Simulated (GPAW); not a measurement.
## 2H-LaBr2 monolayer: simulated STM images

What would a tunnelling microscope show on 2H-LaBr2 monolayer?

Main program and level: GPAW 26.7.0; GPAW, PAW setups; layer in a repeated cell with vacuum, relaxation of atoms and in-plane cell, in the first sound run; inputs show where later runs differ.

## 1. The structure

The cell holds 3 atoms: 2 Br and 1 La. Its edges and angles: a = 4.191 Å, b = 4.191 Å, c = 22.147 Å, α = 90.0°, β = 90.0°, γ = 120.0°. Vacuum lies along c.

## 2. Relaxing the atoms

The atoms are relaxed first, since the surface dipole, and with it the work function, follows the positions of the outer layers.

The input, run.py:

```python
import json
import numpy as np
from ase import Atoms
from ase.filters import FrechetCellFilter
from ase.optimize import BFGS
from gpaw import GPAW, PW

slab = Atoms(
    ['Br', 'La', 'Br'],
    positions=[
        [-0.00000, 2.41975, 9.00000],
        [0.00000, 0.00000, 11.07330],
        [-0.00000, 2.41975, 13.14661]],
    cell=[[4.19113, 0.0, 0.0], [-2.09557, 3.62963, 0.0], [0.0, 0.0, 22.1466]],
    pbc=[True, True, True])

slab.calc = GPAW(mode=PW(600), xc='PBE', kpts={'size': (9, 9, 1), 'gamma': True},
                 occupations={'name': 'fermi-dirac', 'width': 0.05}, nbands='160%',
                 convergence={'density': 1e-05}, maxiter=200,
                 symmetry={'tolerance': 1e-3}, txt='slab.txt')
result = {}
# The in-plane cell is free; stress needs a cell that repeats along all three vectors
path = []
opt = BFGS(FrechetCellFilter(slab, mask=[1, 1, 0, 0, 0, 1]), maxstep=0.2)
opt.attach(lambda: path.append((slab.get_potential_energy(), slab.positions.tolist(), slab.get_forces().tolist())))
result['relaxed'] = bool(opt.run(fmax=0.02, steps=45))
result['path'] = path
result['cell'] = slab.cell.tolist()
print('in-plane lattice', slab.cell.cellpar().round(4)[[0, 1, 5]])
energy = slab.get_potential_energy()
fermi = slab.calc.get_fermi_level()
v = slab.calc.get_electrostatic_potential().mean((0, 1)) - fermi
n = slab.calc.get_pseudo_density().mean((0, 1))
L = slab.cell[2, 2]
z = np.arange(len(v)) * L / len(v)
low, high = slab.positions[:, 2].min(), slab.positions[:, 2].max()
below, above = np.interp([low - 6.8, high + 6.8], z, v)
slopes = [np.interp(x, z, np.gradient(v, z)) for x in (low - 6.8, high + 6.8)]
eps = np.array([[slab.calc.get_eigenvalues(k, s) for k in range(len(slab.calc.get_ibz_k_points()))]
                for s in range(slab.calc.get_number_of_spins())]) - fermi
top, bottom = eps[eps < 0].max(), eps[eps > 0].min()
dipole = slab.get_dipole_moment()[2]
print(f'energy {energy:.4f} eV, Fermi level {fermi:.4f} eV, dipole {dipole:.5f} e A')
print(f'potential 6.8 A off the faces, from the Fermi level: lower {below:.4f} eV, upper {above:.4f} eV')
print(f'slope of the potential there: lower {slopes[0]:.5f}, upper {slopes[1]:.5f} eV/A')
print(f'nearest levels on the mesh: {top:.4f} and {bottom:.4f} eV')
print('magnetic moment', round(slab.get_magnetic_moment(), 3))
result.update(energy=energy, fermi=fermi, dipole=dipole, below=below, above=above, slopes=slopes, edges=[top, bottom],
              z=z.tolist(), v=v.tolist(), n=n.tolist(), positions=slab.positions.tolist(),
              forces=slab.get_forces(apply_constraint=False).tolist(), moments=slab.get_magnetic_moments().tolist())
json.dump(result, open('result.json', 'w'))
```

The run is started by

```
$ OMP_NUM_THREADS=1 OPENBLAS_NUM_THREADS=1 python run.py
```

Log:

```text
Step          Energy          fmax
BFGS:    0      -13.081938        0.759487
BFGS:    1      -13.106538        0.706757
BFGS:    2      -13.215944        0.310267
BFGS:    3      -13.223196        0.124130
BFGS:    4      -13.224083        0.118762
BFGS:    5      -13.227993        0.154349
BFGS:    6      -13.231775        0.135829
BFGS:    7      -13.234809        0.059317
BFGS:    8      -13.235425        0.015437
in-plane lattice [  4.1504   4.1504 120.    ]
energy -13.2127 eV, Fermi level -0.8968 eV, dipole 0.00002 e A
potential 6.8 A off the faces, from the Fermi level: lower 3.9869 eV, upper 3.9867 eV
slope of the potential there: lower 0.00005, upper 0.00004 eV/A
nearest levels on the mesh: -0.0149 and 0.0136 eV
magnetic moment 0.0
```

Elapsed: 7.5 min, on 1 thread of Arm Neoverse V1, shared host; peak memory 0.56 GiB.

Numbers from this step:

```
dipole along the normal                    : 1.91e-5 e·Å
levels nearest the Fermi level on the mesh : -0.01494, 0.01364 eV from the Fermi level
```

Table of electrostatic potential energy of an electron (without an applied field's), less the Fermi level, planar mean by z:

```tsv
z (Å)	electrostatic potential energy of an electron (without an applied field's), less the Fermi level, planar mean (eV)
0.0	3.99
0.5	3.99
1.0	3.99
1.5	3.99
2.0	3.99
2.5	3.99
3.0	3.99
3.5	3.99
4.0	3.99
4.5	3.99
5.0	3.99
5.5	3.99
6.0	3.99
6.5	3.98
7.0	3.95
7.5	3.80
8.0	3.07
8.5	-0.405
9.0	-9.32
9.5	-7.72
10.0	-3.22
10.5	-9.63
11.0	-23.1
11.5	-13.8
12.0	-3.88
12.5	-5.51
13.0	-10.8
13.5	-2.64
14.0	2.52
14.5	3.69
15.0	3.93
15.5	3.97
16.0	3.98
16.5	3.99
17.0	3.99
17.5	3.99
18.0	3.99
18.5	3.99
19.0	3.99
19.5	3.99
20.0	3.99
20.5	3.99
21.0	3.99
21.5	3.99
22.0	3.99
```

The pseudo valence density, planar mean oscillates, so the rows of the table below give means over windows of 1.23 Å about each position, cut where the curve ends. Its maxima inside the range that stand out by 2 % of the span (Å: e/Å³): 8.8: 0.271, 9.5: 0.299, 10.7: 0.408, 11.4: 0.408, 12.7: 0.299, 13.4: 0.271. Its minima: 9.1: 0.261, 10.0: 0.242, 11.1: 0.349, 12.1: 0.242, 13.0: 0.261.

The pseudo valence density, planar mean by z; means over each step:

```tsv
z (Å)	pseudo valence density, planar mean (e/Å³)
5.54	3.6e-5
6.77	0.00180
8.00	0.0773
9.22	0.274
10.46	0.327
11.69	0.327
12.92	0.274
14.14	0.0785
15.38	0.00185
16.61	3.7e-5
```

The relaxation lowered the energy of the cell by 0.156 eV (energies extrapolated to zero smearing; the optimiser's log prints free energies). The largest force left on a free atom is 0.015 eV/Å.

## 3. The slab's potential

With the geometry fixed, the planar mean of the potential gives the vacuum level on each side.

This step: GPAW, PAW setups; slab in vacuum (GPAW 26.7.0).

The cell differs from the one that the last finished run ended in (c 22.147 → 21.805 Å).

The input, run.py:

```python
import json
import numpy as np
from ase import Atoms
from ase.dft.stm import STM
from gpaw import GPAW, PW

slab = Atoms(
    ['Br', 'La', 'Br'],
    positions=[
        [-0.00000, 2.39625, 9.00000],
        [-0.00000, -0.00000, 10.90262],
        [-0.00000, 2.39625, 12.80525]],
    cell=[[4.15043, -0.0, 0.0], [-2.07522, 3.59438, 0.0], [0.0, 0.0, 21.8052]],
    pbc=[True, True, False])

slab.calc = GPAW(mode=PW(400), xc='PBE', kpts={'size': (9, 9, 1), 'gamma': True},
                 occupations={'name': 'fermi-dirac', 'width': 0.05}, nbands='160%',
                 convergence={'density': 1e-05}, maxiter=200,
                 poissonsolver={'dipolelayer': 'xy'},
                 symmetry={'tolerance': 1e-3}, txt='slab.txt')
result = {}
energy = slab.get_potential_energy()
fermi = slab.calc.get_fermi_level()
v = slab.calc.get_electrostatic_potential().mean((0, 1)) - fermi
n = slab.calc.get_pseudo_density().mean((0, 1))
L = slab.cell[2, 2]
z = np.arange(len(v)) * L / len(v)
low, high = slab.positions[:, 2].min(), slab.positions[:, 2].max()
below, above = np.interp([low - 6.8, high + 6.8], z, v)
slopes = [np.interp(x, z, np.gradient(v, z)) for x in (low - 6.8, high + 6.8)]
eps = np.array([[slab.calc.get_eigenvalues(k, s) for k in range(len(slab.calc.get_ibz_k_points()))]
                for s in range(slab.calc.get_number_of_spins())]) - fermi
top, bottom = eps[eps < 0].max(), eps[eps > 0].min()
dipole = slab.get_dipole_moment()[2]
print(f'energy {energy:.4f} eV, Fermi level {fermi:.4f} eV, dipole {dipole:.5f} e A')
print(f'potential 6.8 A off the faces, from the Fermi level: lower {below:.4f} eV, upper {above:.4f} eV')
print(f'slope of the potential there: lower {slopes[0]:.5f}, upper {slopes[1]:.5f} eV/A')
print(f'nearest levels on the mesh: {top:.4f} and {bottom:.4f} eV')
print('magnetic moment', round(slab.get_magnetic_moment(), 3))
result.update(energy=energy, fermi=fermi, dipole=dipole, below=below, above=above, slopes=slopes, edges=[top, bottom],
              z=z.tolist(), v=v.tolist(), n=n.tolist(), positions=slab.positions.tolist(),
              forces=slab.get_forces(apply_constraint=False).tolist(), moments=slab.get_magnetic_moments().tolist())

# Images need the states of the whole zone, up to time reversal
slab.calc = slab.calc.fixed_density(symmetry={'point_group': False}, txt='states.txt', nbands='250%',
                                    convergence={'bands': 'CBM+1.8'})
stm = STM(slab)
result['stm'] = []
for bias in [-2.0, -1.0, 1.5]:
    height = high + 4.0
    current = stm.get_averaged_current(bias, height)
    x, y, h = stm.scan(bias, current)
    i, f = divmod(height / L * stm.ldos.shape[2], 1)
    I = abs((1 - f) * stm.ldos[:, :, int(i)] + f * stm.ldos[:, :, int(i) + 1])
    print(f'bias {bias} V: mean current at 4.0 A {current:.4e}, corrugation {np.ptp(h):.4f} A')
    result['stm'].append(dict(bias=bias, current=current, h=(h - high).tolist(), I=I.tolist()))
json.dump(result, open('result.json', 'w'))
```

Log:

```text
energy -13.2011 eV, Fermi level -0.8487 eV, dipole 0.00060 e A
potential 6.8 A off the faces, from the Fermi level: lower 3.9911 eV, upper 3.9831 eV
slope of the potential there: lower 0.00001, upper -0.00001 eV/A
nearest levels on the mesh: -0.0148 and 0.0137 eV
magnetic moment 0.0
bias -2.0 V: mean current at 4.0 A 4.8019e-07, corrugation 0.1832 A
bias -1.0 V: mean current at 4.0 A 4.8019e-07, corrugation 0.1832 A
bias 1.5 V: mean current at 4.0 A 5.2275e-06, corrugation 0.3079 A
```

Wall time 1.8 min (1 thread); peak memory 0.49 GiB.

This step gave:

```
dipole along the normal                    : 5.95e-4 e·Å
levels nearest the Fermi level on the mesh : -0.01485, 0.01374 eV from the Fermi level
upper work function                        : 3.983 eV
lower work function                        : 3.991 eV
corrugation -2                             : 0.1832 Å
corrugation -1                             : 0.1832 Å
corrugation 1.5                            : 0.3079 Å
```

Table of electrostatic potential energy of an electron (without an applied field's), less the Fermi level, planar mean by z:

z (Å), electrostatic potential energy of an electron (without an applied field's), less the Fermi level, planar mean (eV) and a bar from the least value:
```
        0        4.0 ##############################
        1        4.0 ##############################
        2        4.0 ##############################
        3        4.0 ##############################
        4        4.0 ##############################
        5        4.0 ##############################
        6        4.0 ##############################
        7        3.9 ##############################
        8        2.4 ############################
        9      -10.8 #############
       10       -4.1 #####################
       11      -22.9 
       12       -3.2 ######################
       13       -9.0 ################
       14        3.1 #############################
       15        3.9 ##############################
       16        4.0 ##############################
       17        4.0 ##############################
       18        4.0 ##############################
       19        4.0 ##############################
       20        4.0 ##############################
       21        4.0 ##############################
```

The pseudo valence density, planar mean oscillates, so the rows of the table below give means over windows of 1.25 Å about each position, cut where the curve ends. Its maxima inside the range that stand out by 2 % of the span (Å: e/Å³): 8.7: 0.275, 9.3: 0.300, 10.6: 0.404, 11.2: 0.404, 12.5: 0.300, 13.1: 0.275. Its minima: 8.9: 0.262, 10.0: 0.248, 11.0: 0.360, 11.8: 0.248, 12.9: 0.262.

Pseudo valence density, planar mean against z; means over each step:

```tsv
z (Å)	pseudo valence density, planar mean (e/Å³)
4.38	1.7e-6
5.62	8.6e-5
6.88	0.00470
8.12	0.138
9.38	0.272
10.62	0.360
11.88	0.301
13.12	0.236
14.38	0.0273
15.62	5.1e-4
16.88	9.7e-6
```

Tip height over the top atom over a1 and a2. Sample bias -2 V, constant current at the mean current 4.0 Å over the top atom.

Ten even steps from '_' (3.94 Å) to '@' (4.12 Å):
```
______..::----====++++====----::..______
____..::--==++**********++==--::..______
__..::--==++**########**++==--::..______
..::--==**####%%%%%%####**==--::..______
::--==++####%%@@@@%%####++==--::..____..
::--++**##%%@@@@@@%%##**++--::::......::
--==**##%%@@@@@@@@%%##**==--::::....::::
--==**##%%@@@@@@%%##**==--::::::::::::::
--++**##%%%%%%%%##**++----::::::::::::--
--++**##########**++----::::::::::::::--
--==****####****==----::::::....::::::--
--==++++**++++==----::::....::....::::--
----========----::::::::..::::..::::::::
::----------::::::::::..::::::..::::::::
::::::::::::::::::::::........::::::::::
................::::::::..::::::::......
____________....::::::::::::::::....____
____________..::::::::::::::::::..______
__________..::::::--------::::::..______
________..::::--------------::::..______
```
Columns: a1 from 0 to 0.95; rows upwards: a2 from 0 to 0.95.

Local density of states summed over the bias window over a1 and a2. Sample bias -2 V, constant height 4.0 Å over the top atom.

Ten even steps from '0' (4.02 × 1e-7 arbitrary) to '9' (6.34 × 1e-7 arbitrary):
```
00002334555543320000
00013456666654310000
00134567777654310000
12346778887764321000
23457889988754321001
23567899987653211111
34678999987643211112
35678999876532222222
35678888765322222222
35677877653222222222
35667766532221111222
34556554322211111222
33444433222112211222
23333322222112112222
22112211222111122211
10001111222111222111
00000011222222221100
00000011222222211000
00000112222222211000
00001223333333221000
```
Columns: a1 from 0 to 0.95; rows upwards: a2 from 0 to 0.95.

Tip height over the top atom over a1 and a2. Sample bias -1 V, constant current at the mean current 4.0 Å over the top atom.

Ten even steps from '_' (3.94 Å) to '@' (4.12 Å):
```
______..::----====++++====----::..______
____..::--==++**********++==--::..______
__..::--==++**########**++==--::..______
..::--==**####%%%%%%####**==--::..______
::--==++####%%@@@@%%####++==--::..____..
::--++**##%%@@@@@@%%##**++--::::......::
--==**##%%@@@@@@@@%%##**==--::::....::::
--==**##%%@@@@@@%%##**==--::::::::::::::
--++**##%%%%%%%%##**++----::::::::::::--
--++**##########**++----::::::::::::::--
--==****####****==----::::::....::::::--
--==++++**++++==----::::....::....::::--
----========----::::::::..::::..::::::::
::----------::::::::::..::::::..::::::::
::::::::::::::::::::::........::::::::::
................::::::::..::::::::......
____________....::::::::::::::::....____
____________..::::::::::::::::::..______
__________..::::::--------::::::..______
________..::::--------------::::..______
```
Columns: a1 from 0 to 0.95; rows upwards: a2 from 0 to 0.95.

Local density of states summed over the bias window over a1 and a2. Sample bias -1 V, constant height 4.0 Å over the top atom.

Ten even steps from '0' (4.02 × 1e-7 arbitrary) to '9' (6.34 × 1e-7 arbitrary):
```
00002334555543320000
00013456666654310000
00134567777654310000
12346778887764321000
23457889988754321001
23567899987653211111
34678999987643211112
35678999876532222222
35678888765322222222
35677877653222222222
35667766532221111222
34556554322211111222
33444433222112211222
23333322222112112222
22112211222111122211
10001111222111222111
00000011222222221100
00000011222222211000
00000112222222211000
00001223333333221000
```
Columns: a1 from 0 to 0.95; rows upwards: a2 from 0 to 0.95.

Tip height over the top atom over a1 and a2. Sample bias 1.5 V, constant current at the mean current 4.0 Å over the top atom.

Ten even steps from '0' (3.85 Å) to '9' (4.15 Å):
```
01233456788765433210
12344567888765443211
23445678998765443222
33456899999865433222
34568999999865432112
45679999999765431113
56789999998765321123
67899999998764311134
68899999988653211235
78889998887532212235
67778877765422112245
66666666653221112235
55555555432211112234
44444443322111112233
33443332111111111123
33333211112222211112
22222111122222211112
11122112333433321122
00122233455554332221
00123345667665433210
```
Columns: a1 from 0 to 0.95; rows upwards: a2 from 0 to 0.95.

Local density of states summed over the bias window over a1 and a2. Sample bias 1.5 V, constant height 4.0 Å over the top atom.

Values in units of 1e-6 arbitrary, 12 rows by 16 columns, each cell a mean:
```
4.2 4.5 4.8 5.0 5.3 5.7 6.1 6.4 6.4 5.9 5.5 5.2 4.9 4.7 4.4 4.1
4.6 4.9 5.1 5.4 5.8 6.3 6.8 6.9 6.5 6.0 5.5 5.2 4.9 4.7 4.5 4.4
4.8 5.1 5.5 5.9 6.6 7.2 7.4 7.3 6.6 6.0 5.5 5.2 4.7 4.6 4.5 4.5
5.2 5.7 6.1 6.7 7.5 7.8 7.7 7.3 6.5 6.0 5.5 5.0 4.5 4.3 4.4 4.6
5.7 6.2 6.7 7.1 7.5 7.6 7.4 7.0 6.4 5.8 5.2 4.7 4.3 4.3 4.5 4.9
6.0 6.4 6.7 6.8 7.0 6.9 6.7 6.5 6.0 5.4 4.8 4.4 4.3 4.4 4.7 5.3
5.8 5.9 6.0 6.0 6.0 6.0 5.9 5.7 5.2 4.8 4.5 4.4 4.4 4.5 4.8 5.3
5.3 5.4 5.4 5.4 5.4 5.3 5.1 4.8 4.6 4.5 4.4 4.4 4.4 4.5 4.7 5.0
4.9 5.0 5.1 5.0 4.8 4.7 4.5 4.4 4.4 4.4 4.4 4.4 4.4 4.3 4.4 4.7
4.7 4.7 4.7 4.6 4.5 4.3 4.3 4.3 4.5 4.5 4.5 4.4 4.3 4.3 4.4 4.5
4.3 4.3 4.5 4.6 4.5 4.5 4.6 4.7 5.0 5.0 4.8 4.6 4.5 4.4 4.5 4.5
3.9 4.1 4.4 4.6 4.7 4.9 5.2 5.5 5.7 5.6 5.3 5.0 4.7 4.6 4.5 4.1
```
Columns: a1 from 0 to 0.95; rows upwards: a2 from 0 to 0.95.

The potential is flat to 8.6e-6 eV/Å where it is read, so the vacuum is wide enough.

## 4. Summary of results

```yaml
work_function_upper_and_lower_face: 3.983 and 3.991 eV
dipole_along_the_normal: 6.0e-4 e Å
corrugation_at_minus_2_v: 0.183 Å
corrugation_at_minus_1_v: 0.183 Å
corrugation_at_1p5_v: 0.308 Å
```

The corrugation at constant current is largest at 1.5 V, where the tip height varies by 0.31 Å over the cell. Negative sample bias images filled states, positive bias empty ones. The images are of Tersoff-Hamann type: an s-wave tip, no tip-sample forces, heights closer than in a microscope. The small printed dipole stands for a step of -7.2 meV from the lower to the upper face, and the probes find -7.9 meV; values this small are near the numerical noise of both. The cell holds an odd number of electrons, so without spin polarisation it must come out metallic and without a moment, whatever its true state. The layer's cell and atoms come from the relaxation; spin-orbit coupling and temperature are left out.

[Logs are printed without paths, hosts, clocks, repeated set-up lines and the standing remarks that a program may print on its own settings, such as how far it seeks lower states.]

[Hosts, paths, dates, database ids (printed as entryN), source tags and the programs' standing remarks are cut or masked in the printed files.]
